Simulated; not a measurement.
# Quasiparticle gap of MgI2/MgI2 (1T bilayer), part 2 of 2

Aim: the quasiparticle gap of MgI2/MgI2 (1T bilayer), starting from PBE.

PBE, then G0W0 on it, plane waves, PAW. Known limits of the many-body steps: not at the basis limit; coarse mesh for a sheet; no spin-orbit coupling.

So far. Step 3 (The PBE band structure): The gap is indirect, with the least direct gap 0.43 eV higher.

**4. One-shot GW**

Now the one-shot GW correction: screening in the RPA, then the self-energy of the levels asked for.

This step: G0W0 on PBE, plane waves, PAW.

The input, input.yaml:

```yaml
crystal:
  lattice:
    - [4.1273425794, 0.0, 0.0]
    - [-2.0636712897, 3.5743835239, 0.0]
    - [0.0, 0.0, 44.9]
  atoms:
    - { symbol: Mg, position: [0.0, 0.0, 0.4164287295] }
    - { symbol: I, position: [0.3333333333, 0.6666666667, 0.4538628034] }
    - { symbol: I, position: [0.6666666667, 0.3333333333, 0.3789632776] }
    - { symbol: Mg, position: [0.0, 0.0, 0.5835712705] }
    - { symbol: I, position: [0.6666666667, 0.3333333333, 0.6210367224] }
    - { symbol: I, position: [0.3333333333, 0.6666666667, 0.5461371966] }
  periodic: [true, true, false]
kpoints:
  mp_grid: { grid: [3, 3, 1] }
hamiltonian:
  xc: pbe
scf:
  occupations: { method: fixed }
  convergence: { dr2_threshold: 1.0e-10 }
gw:
  n_empty_bands: 976
  ecut_chi: 75.0
  qp_bands: [v2, c2]
  qp_kpoints: band_edges
  screening: { model: contour_deformation }
```

On the command line:

```console
dft run input.yaml --threads 4 --pin off --max-ram 17510MiB --backend cpu --events-out ev --progress --plain --runs-dir out
```

Numbers of over 12 decimals in the logs are rounded to 6 here.

Output:

```text
[...]
Crystal: 6 atoms, lattice volume = 662.396 Å³
Basis set: ecut = 420 eV, 12787 PW (Γ)
Bands: 53, of which v1, the nominal top of the filled ones, is band 44 counted from 1 (43 counted from 0)
Symmetry: 12 space group operations
[...]
k-points: 3 of 9 (time reversal used)
[...]
SCF iter   1: F=—  HF=-33905.295247 eV  |F-HF|=—  |Δ(HF+E_count)|=         —  Δρ=5.16e-4  dr2=3.76e-3  ethr=1.77e-3  ⟨swp⟩=8.3  Hψ=744  notcnv=0  defer=21
[...]
SCF iter  10: F=-33905.293042 eV  HF=-33905.293042 eV  |F-HF|=4.37e-11  |Δ(HF+E_count)|=  7.20e-10  Δρ=4.39e-8  dr2=1.12e-11  ethr=1.00e-12  ⟨swp⟩=37.3  Hψ=1202  notcnv=0
SCF 1 converged in 10 iterations: F = -33905.293042 eV  dr2 = 1.12e-11
[...]
G₀W₀ screening: q 1/3
[... further progress lines ...]
[...]
SCF converged after 10 iterations
Free energy (F): -33905.293042 eV
[...]
Internal energy: -33905.293042 eV  (E = F + TS)
E sigma→0 (E₀):  -33905.293042 eV
Fermi energy:    -6.294357 eV
[...]
--- Band table (eV) ---
  k-point 0: bands = [... 40 lower, -6.3279, -6.3279, -6.2944, -6.2944, -2.3567, -1.9685 (-1.9685°), -1.4101 (-1.4101°), -1.3215 (-1.3215°), ... 5 higher]
  k-point 1: bands = [... 40 lower, -7.1270, -6.7380, -6.6845, -6.6416, -2.3107, -2.1706, -1.0051, -0.6616 (-0.6616°), ... 5 higher]
  k-point 2: bands = [... 40 lower, -7.4083, -7.1643, -7.1125, -6.8762, -2.0515, -1.7869, -0.2922, -0.1381, ... 5 higher]
  ° read free of the cell's end (the report's vacuum.weakly_bound_levels)
--- G₀W₀: contour deformation, 6 samples at zero and on the imaginary axis and 1 off it, 9 q-points, 976 empty bands' worth ---
  eigenvalues of the whole cell's RPA ε∞ on this k-mesh (on a slab, of 1 + 4πα/V) = 1.2233, 2.2766, 2.2766; static W/v taken at q = 0 is 0.516623
  bands read: the sum over 1020 bands ends inside a degenerate multiplet in 1 slot, whose members it reads at an even weight; the widest, k=0: bands 1020 to 1021 (counted from 1) at 1/2 each
  gw.qp_kpoints: band_edges: 3 of 3 stored k-points solved, in 1 pass; an edge of the gap read off the rows below is read off those points alone
    ik  band        ε_KS         Σx   Σc(E_QP)       V_xc       Z   E_QP_lin       E_QP  E_QP is
     0    43     -6.2944   -17.9488     1.7507   -15.0760  0.7867    -7.4364    -7.4164  root
     0    44     -6.2944   -17.9488     1.7507   -15.0760  0.7867    -7.4364    -7.4164  root
     0    45     -2.3567    -6.5158    -3.3412   -10.5067  0.8197    -1.7016    -1.7070  root
     0    46     -1.9685    -6.7251    -3.4404   -10.9442  0.8147    -1.1813    -1.1898  root
     1    43     -6.6845   -17.5542     1.8165   -14.5790  0.7837    -7.8658    -7.8431  root
     1    44     -6.6416   -17.6037     1.8030   -14.6555  0.7843    -7.8086    -7.7867  root
     1    45     -2.3107    -6.2779    -3.4316   -10.4130  0.8074    -1.6005    -1.6071  root
     1    46     -2.1706    -6.3845    -3.5017   -10.6313  0.8051    -1.4178    -1.4255  root
     2    43     -7.1125   -17.0109     1.8322   -13.9895  0.7817    -8.3267    -8.3016  root
     2    44     -6.8762   -17.1687     1.7578   -14.3125  0.7851    -7.9941    -7.9745  root
     2    45     -2.0515    -6.6012    -3.3508   -10.6491  0.8072    -1.3478    -1.3543  root
     2    46     -1.7869    -7.1485    -3.4558   -11.3956  0.8025    -0.9866    -0.9955  root
```

Run time: 12 min. Hardware: 4 threads of Arm Neoverse V1, shared host; peak memory 13 GiB.

Numbers from this step:

| Item | Value |
| --- | --- |
| bands summed | 1020 |
| plane waves in the screening matrix | 933 |
| q-points in the mesh | 9 |
| G0W0 gap on the mesh | 5.709 eV |
| k of the valence top | 0, 0, 0 |
| k of the conduction bottom | 0, 0, 0 |
| starting gap on the mesh | 3.938 eV |
| Z at the valence top | 0.7867 |
| Z at the conduction bottom | 0.8197 |
| least direct G0W0 gap on the computed points | 5.709 eV |

The gap on the mesh goes from 3.94 eV to 5.71 eV, a correction of +1.77 eV. Between the two edge states, bare exchange in place of the xc potential would open the gap by 6.86 eV, and correlation takes back 5.09 eV. The start differs from the 3.52 eV found before because this mesh misses an edge.

Limits: finite bands, cutoff and mesh; coarse mesh for a sheet; no spin-orbit coupling. v1 is the top filled band, c1 the lowest empty one. Levels before and after the correction, in eV, zero at the valence-band top of each column:

```csv
,conduction bottom,valence top
Kohn-Sham,3.94,0.00
G0W0,5.71,0.00
```

```
             level  occupation  energy (eV)
Kohn-Sham  Γ v2-v1           2        0.000
Kohn-Sham     Γ c1           0        3.938
Kohn-Sham     Γ c2           0        4.326
     G0W0  Γ v2-v1           2        0.000
     G0W0     Γ c1           0        5.709
     G0W0     Γ c2           0        6.227
```

The parts of the quasiparticle energy at the two band edges (eV; QP = start + Σx + Σc − Vxc):

| run | edge | start | Σx | Σc | Vxc | Z | QP |
| --- | --- | --- | --- | --- | --- | --- | --- |
| G0W0 | valence top | -6.29 | -17.95 | 1.75 | -15.08 | 0.79 | -7.42 |
| G0W0 | conduction bottom | -2.36 | -6.52 | -3.34 | -10.51 | 0.82 | -1.71 |

**5. Spin-orbit coupling**

Spin-orbit coupling can split or shift the edges; a non-collinear run measures by how much.

This step: DFT, PBE with spin-orbit coupling, plane waves, PAW.

input.yaml, the sections that differ from step 4:

```yaml
kpoints:
  mp_grid: { grid: [6, 6, 1] }
  band_path:
    path: [[0.0, 0.0, 0.0], [0.5, 0.0, 0.0], [0.3333333333, 0.3333333333, 0.0]]
    npoints: 1
scf:
  occupations: { method: fixed }
  n_extra_bands: 12
magnetization:
  noncollinear: true
  spin_orbit: true
output:
  eigenvalues: true
  forces: true
  stress: true
# crystal, hamiltonian: as in step 4
# gw: removed
```

Output:

```text
[...]
non-collinear run that drives no moment, with spin-orbit: no starting moment large enough to seed its density (crystal.atoms[].spin), no starting occupations that ask for one, no magnetisation constraint and no magnetic field, so the semilocal B_xc is pinned to zero
Crystal: 6 atoms, lattice volume = 662.396 Å³
Basis set: ecut = 420 eV, 12787 PW (Γ), exchange–correlation on 60×60×640 points (8 copies of the dense FFT grid, shifted against one another)
Bands: 100, of which v1, the nominal top of the filled ones, is band 88 counted from 1 (87 counted from 0)
Symmetry: 12 space group operations + 12 with time reversal
[...]
k-points: 7 of 36 (time reversal used)
Projection manifold: j_resolved (fully-relativistic pseudo-atomic orbitals)
[...]
SCF iter   1: F=—  HF=-33918.070361 eV  |F-HF|=—  |Δ(HF+E_count)|=         —  Δρ=9.27e-3  dr2=1.07e0  dr2_m=0.00e0 (ungated)  ethr=1.24e-3  |M|=0.00e0 ∫|m|=0.00e0 μB  |m|>n=0.0e0 m-floor=0.0e0 τ_xc=0.0e0  β_m=0.30  ⟨swp⟩=2.0  Hψ=3908  notcnv=0  defer=56
[...]
spin=Noncollinear: Resta preconditioning applied to the charge; magnetization (m_x, m_y, m_z) channels mix plain (no charge-response kernel on spin).
SCF iter   2: F=—  HF=-33917.867429 eV  |F-HF|=—  |Δ(HF+E_count)|=   2.03e-1  Δρ=6.29e-3  dr2=4.15e-1  dr2_m=0.00e0 (ungated)  ethr=1.21e-3  |M|=0.00e0 ∫|m|=0.00e0 μB  |m|>n=0.0e0 m-floor=0.0e0 τ_xc=0.0e0  β_m=0.55  ⟨swp⟩=3.1  Hψ=696  notcnv=0  defer=56
[...]
site 1: m = (+0.0000, +0.0000, +0.0000) μB, |m| = 0.0000 μB  (R = 1.20 Å)
  site 2: m = (+0.0000, +0.0000, +0.0000) μB, |m| = 0.0000 μB  (R = 1.20 Å)
  site 3: m = (+0.0000, +0.0000, +0.0000) μB, |m| = 0.0000 μB  (R = 1.20 Å)
  site 4: m = (+0.0000, +0.0000, +0.0000) μB, |m| = 0.0000 μB  (R = 1.20 Å)
  site 5: m = (+0.0000, +0.0000, +0.0000) μB, |m| = 0.0000 μB  (R = 1.20 Å)
Free energy (F): -33917.802820 eV
[...]
Internal energy: -33917.802820 eV  (E = F + TS)
E sigma→0 (E₀):  -33917.802820 eV
Fermi energy:    -5.960502 eV
[...]
--- Forces (eV/Å), atoms counted from 1 ---
  atom   1  Mg     0.00000000     0.00000000    -0.01786783
  atom   2  I     -0.00000000     0.00000000     0.02570235
  atom   3  I      0.00000000    -0.00000000    -0.10444887
  atom   4  Mg    -0.00000000     0.00000000     0.01786783
  atom   5  I      0.00000000    -0.00000000     0.10444887
  atom   6  I     -0.00000000     0.00000000    -0.02570235
  max |Σ_I F_I| component: 1.39e-17 eV/Å
--- 2D stress c σ (N/m, compression-positive) ---
        1.917321       0.000000       0.000000
       -0.000000       1.917321       0.000000
        0.000000       0.000000       0.000000
  P = ½ c Tr σ = 1.9173 N/m
--- Band table (eV; the first three rows and the last of 7) ---
  k-point 0: bands = [... 84 lower, -5.9962, -5.9962, -5.9605, -5.9605, -2.3631, -2.3631, -1.9749 (-1.9749°), -1.9749 (-1.9749°), ... 8 higher]
  k-point 1: bands = [... 84 lower, -6.2785, -6.2785, -6.2302, -6.2302, -1.6641 (-1.6640°), -1.6641 (-1.6640°), -1.4498 (-1.4498°), -1.4498 (-1.4498°), ... 8 higher]
  k-point 2: bands = [... 84 lower, -6.5247, -6.5247, -6.4194, -6.4194, -2.3129, -2.3129, -2.1738, -2.1738, ... 8 higher]
  k-point 6: bands = [... 84 lower, -7.0688, -7.0108, -6.9249, -6.7967, -2.0668, -2.0521, -1.8054, -1.7910, ... 8 higher]
  ° read free of the cell's end (the report's vacuum.weakly_bound_levels)
[key lines of the parts left out:]
SCF converged after 9 iterations
Magnetization: |M| = 0.0000 μB,  M = (+0.0000, +0.0000, +0.0000) μB
```

It took 87 s on 4 threads; peak memory 4.2 GiB; 5.7 min of CPU time.

This step gave:

* gap: 3.168 eV
* valence top at: Γ
* conduction bottom at: M
* least direct gap: 3.597 eV
* cell height: 44.90 Å
* thickness between outer atoms: 10.87 Å
* ionisation potential (top face): 5.960 eV
* electron affinity (top face): 2.792 eV

The gap stands −0.36 eV against PBE.

With spin-orbit coupling the PBE gap goes from 3.524 eV to 3.168 eV, a change of −0.356 eV, read at the same corners and edge points and on the mesh. Added to the G0W0 gap, 5.709 eV, it gives 5.354 eV.

**6. What came out**

```yaml
pbe_gap: 3.52 eV, indirect
g0w0_gap_on_the_mesh: 5.71 eV, from k = Γ to k = Γ
with_the_spin_orbit_change: 5.35 eV
gw_settings: 3×3×1 mesh, 976 empty bands, screening to 75 eV
known_limits: not at the basis limit; coarse mesh for a sheet
```

What this shows: The starting gap on the GW mesh lies 0.41 eV above that of the first step, which used other files or more points, so the gap over the zone is lower by roughly that much. G0W0 changes the gap by +1.77 eV, from 3.94 eV to 5.71 eV on the mesh: the valence edge shifts by −1.12 eV and the conduction edge by +0.65 eV on the run's own scale; in a sheet such absolute shifts are far from their band limit. Z is 0.79 and 0.82 at the edges, as usual for well-defined quasiparticles. The GW step took 12 min, about 33 times the 22 s of the PBE step. The run is at finite bands, cutoff and mesh; with a second rung (438 bands and 41 eV gave 5.51 eV, 1020 bands and 75 eV 5.71 eV), a line in one over the bands estimates the limit at 5.86 eV on this mesh. The mesh in the plane is coarse for a sheet; gap and any exciton binding can still move on denser ones.

[Paths, hosts, dates, memory and timing lines, banners, echoed tables and standing remarks are left out of the program output.]

[Logs are printed without paths, hosts, clocks, repeated set-up lines and the standing remarks that a program may print on its own settings, such as how far it seeks lower states.]

[Runs of the session that timed out or met a known fault of the program may be left out.]

[Cells called generated may have been cut or substituted from an entry of the Crystallography Open Database or the Materials Project.]

[Hosts, paths, dates, database ids (printed as entryN), source tags and the programs' standing remarks are cut or masked in the printed files.]
